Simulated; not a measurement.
# Simulated STM of Cu(111)-(2x1)-Tl surface alloy, part 2 of 2

Aim: Tersoff-Hamann images and vacuum spectra of Cu(111)-(2x1)-Tl surface alloy.

Plane-wave DFT, PBE, built-in PAW (the session's first sound run).

So far, work function, upper face (eV): step 2 (relaxation) 3.66; step 3 (band densities for the images) 3.63.

## Step 4: Varying the input

A run with a changed input: it repeats the earlier run that gave the images with kpoints.mp_grid.grid from [12, 30, 1] to [4, 7, 1]; its output block differs too.

The input, input.yaml:

```yaml
crystal:
  lattice:
    - [5.1053109602, 0.0, 0.0]
    - [1.27632774, 2.2106644929, 0.0]
    - [0.0, 0.0, 23.7607034153]
  atoms:
    - { symbol: Cu, position: [0.0, 0.0, 0.357733517] }
    - { symbol: Cu, position: [0.5, 0.0, 0.357733517] }
    - { symbol: Cu, position: [0.16666667, 0.33333333, 0.4454512262] }
    - { symbol: Cu, position: [0.66666667, 0.33333333, 0.4454512262] }
    - { symbol: Cu, position: [0.3363466366, 0.6636533634, 0.5355387295] }
    - { symbol: Cu, position: [0.8301374774, 0.6698625226, 0.5316834956] }
    - { symbol: Cu, position: [-0.0323383229, 0.0323383229, 0.6168210193] }
    - { symbol: Tl, position: [0.4684717506, 0.0315282494, 0.6684117297] }
kpoints:
  mp_grid: { grid: [4, 7, 1] }
hamiltonian:
  xc: pbe
scf:
  occupations: { method: fermi_dirac, width: 0.05 }
  convergence: { dr2_threshold: 1.0e-09 }
  n_extra_bands: 18
efield:
  axis: 3
  dipole_correction: true
  ramp_position: 0.97
  ramp_width: 0.06
output:
  band_densities: [{ e_range: [-0.7, 0] }, { e_range: [0, 0.7] }]
  write_potential: true
  write_density: true
  volumetric_format: npy
```

Run with:

```sh
$ dft run input.yaml --threads 4 --pin off --max-ram 6144MiB --backend cpu --events-out ev --progress --plain --runs-dir out
```

It took 19 s on 4 threads of Arm Neoverse V1, shared host; peak memory 0.97 GiB.

```
                                      quantity  this run  earlier run  difference
                work function, upper face (eV)     3.564        3.634      -0.069
                work function, lower face (eV)     4.805        4.840      -0.035
                 dipole along the normal (e·Å)   0.07738      0.07524      0.0021
                decay constant at -0.7 V (Å⁻¹)     1.054        1.063     -0.0086
corrugation at -0.7 V, setpoint from 2.5 Å (Å)    0.6220       0.8037       -0.18
                decay constant at +0.7 V (Å⁻¹)    0.9761        1.004      -0.028
corrugation at +0.7 V, setpoint from 2.5 Å (Å)    0.8023        1.002       -0.20
```

What moves beyond 0.01 in its unit (for the dipole 0.5 % and 5e-5 e·Å, for corrugations under 0.1 Å a tenth of their size): corrugation at +0.7 V, setpoint from 2.5 Å (-0.199 Å), corrugation at -0.7 V, setpoint from 2.5 Å (-0.182 Å), work function, upper face (-0.0695 eV), dipole along the normal (+0.00214 e·Å) and work function, lower face (-0.0352 eV), among others.

The change shows in the results, which are not taken further.

## Step 5: A changed input

Another changed input: it repeats the earlier run that gave the images with scf.occupations.method from fermi_dirac to methfessel_paxton and scf.occupations.width from 0.05 to 0.01; its output block differs too.

Changes to input.yaml since step 4:

```diff
@@ -15,3 +15,3 @@
 kpoints:
-  mp_grid: { grid: [4, 7, 1] }
+  mp_grid: { grid: [12, 30, 1] }
 hamiltonian:
@@ -19,3 +19,3 @@
 scf:
-  occupations: { method: fermi_dirac, width: 0.05 }
+  occupations: { method: methfessel_paxton, width: 0.01 }
   convergence: { dr2_threshold: 1.0e-09 }
```

It took 4.3 min on 4 threads; peak memory 4.1 GiB.

This step gave:

| Quantity | Value |
| --- | --- |
| work function, lower face | 4.848 eV |
| dipole along the normal | 0.07572 e·Å |
| decay constant at -0.7 V | 1.067 Å⁻¹ |
| step between the vacuum levels | -1.214 eV |

Tip height over the top atom over a1 and a2. Constant current at the density 6.147e-04 e/Å^3, sample bias -0.7 V.

Ten even steps from '0' (1.95 Å) to '9' (2.75 Å):
```
013568899998764210
013567899998764210
013467899998764310
013567899998765310
013567899998765310
013567899998765310
013567899998764310
023567899998764310
023568899998764310
023578899988764210
023578899998764210
023578999998754210
013578999998754210
013578999998754200
013578999998764200
013578999998764200
013568999998764200
013568999998764200
```
Columns: a1 from 0 to 0.944; rows upwards: a2 from 0 to 0.944.

Tip height over the top atom over a1 and a2. Constant current at the density 9.240e-04 e/Å^3, sample bias +0.7 V.

Values in Å, 12 rows by 16 columns, each cell a mean:
```
1.83 1.98 2.18 2.37 2.53 2.65 2.73 2.77 2.78 2.74 2.67 2.56 2.40 2.21 1.99 1.83
1.85 1.99 2.18 2.36 2.52 2.63 2.71 2.76 2.77 2.74 2.67 2.57 2.42 2.23 2.02 1.86
1.88 2.01 2.19 2.36 2.51 2.62 2.70 2.74 2.75 2.73 2.67 2.57 2.43 2.25 2.05 1.89
1.91 2.04 2.21 2.37 2.51 2.61 2.69 2.73 2.74 2.71 2.65 2.56 2.42 2.25 2.06 1.92
1.93 2.07 2.24 2.40 2.53 2.62 2.68 2.72 2.72 2.69 2.63 2.54 2.41 2.25 2.07 1.93
1.94 2.08 2.26 2.42 2.54 2.63 2.69 2.72 2.71 2.68 2.62 2.52 2.39 2.23 2.06 1.93
1.94 2.09 2.27 2.44 2.56 2.65 2.71 2.73 2.72 2.67 2.60 2.50 2.36 2.20 2.03 1.91
1.92 2.08 2.28 2.45 2.58 2.67 2.72 2.74 2.73 2.68 2.60 2.49 2.34 2.18 2.00 1.89
1.89 2.06 2.27 2.45 2.58 2.68 2.74 2.76 2.75 2.69 2.61 2.49 2.33 2.15 1.97 1.86
1.87 2.04 2.25 2.44 2.58 2.68 2.75 2.78 2.76 2.71 2.62 2.50 2.34 2.14 1.95 1.83
1.84 2.01 2.22 2.42 2.57 2.68 2.75 2.78 2.78 2.73 2.64 2.52 2.35 2.15 1.95 1.81
1.83 1.99 2.20 2.40 2.55 2.67 2.74 2.78 2.78 2.74 2.66 2.54 2.38 2.17 1.96 1.81
```
Columns: a1 from 0 to 0.944; rows upwards: a2 from 0 to 0.944.

```
                                      quantity  this run  earlier run  difference
                work function, upper face (eV)     3.634        3.634     -9.1e-5
                work function, lower face (eV)     4.848        4.840      0.0075
                 dipole along the normal (e·Å)   0.07572      0.07524      4.8e-4
                decay constant at -0.7 V (Å⁻¹)     1.067        1.063      0.0042
corrugation at -0.7 V, setpoint from 2.5 Å (Å)    0.7990       0.8037     -0.0046
                decay constant at +0.7 V (Å⁻¹)     1.004        1.004     -2.7e-4
corrugation at +0.7 V, setpoint from 2.5 Å (Å)     1.002        1.002      5.4e-6
```

What moves beyond 0.01 in its unit (for the dipole 0.5 % and 5e-5 e·Å, for corrugations under 0.1 Å a tenth of their size): dipole along the normal (+0.000476 e·Å).

## Step 6: Outcome

- work function: 3.63 eV
- filled states, sample bias -0.2 V, setpoint the mean density at 2.5 Å: corrugation 0.81 Å, highest over Tl
- filled states, sample bias -0.2 V, setpoint the mean density at 4 Å: corrugation 0.32 Å, highest over Tl
- filled states, sample bias -0.7 V, setpoint the mean density at 2.5 Å: corrugation 0.80 Å, highest over Tl
- filled states, sample bias -0.7 V, setpoint the mean density at 4 Å: corrugation 0.36 Å, highest over Tl
- filled states, sample bias -1.5 V, setpoint the mean density at 2.5 Å: corrugation 0.81 Å, highest over Tl
- filled states, sample bias -1.5 V, setpoint the mean density at 4 Å: corrugation 0.38 Å, highest over Tl
- empty states, sample bias +0.2 V, setpoint the mean density at 2.5 Å: corrugation 1.1 Å, highest over Tl
- empty states, sample bias +0.2 V, setpoint the mean density at 4 Å: corrugation 0.54 Å, highest over Tl
- empty states, sample bias +0.7 V, setpoint the mean density at 2.5 Å: corrugation 1.0 Å, highest over Tl
- empty states, sample bias +0.7 V, setpoint the mean density at 4 Å: corrugation 0.44 Å, highest over Tl
- empty states, sample bias +1.5 V, setpoint the mean density at 2.5 Å: corrugation 1.1 Å, highest over Tl
- empty states, sample bias +1.5 V, setpoint the mean density at 4 Å: corrugation 0.35 Å, highest over Tl

In words: The bright spots lie over Tl in the filled states and over Tl in the empty states, with corrugations from 0.32 to 1.1 Å. Between 3 and 5 Å the density falls as exp(−2κz) with κ from 0.82 to 1.11 Å⁻¹, so the current drops by a factor of 5.2 to 9.1 per ångström. The Tersoff-Hamann model takes an s-wave tip and leaves out forces between tip and sample. Images nearer than 3 Å are at the edge of what it can describe. The in-plane cell was held at the value typed in, not relaxed. Spin-orbit coupling is left out, which matters for the bands of elements this heavy.

[Logs are printed without paths, hosts, clocks, repeated set-up lines and the standing remarks that a program may print on its own settings, such as how far it seeks lower states.]

[Hosts, paths, dates, database ids (printed as entryN), source tags and the programs' standing remarks are cut or masked in the printed files.]
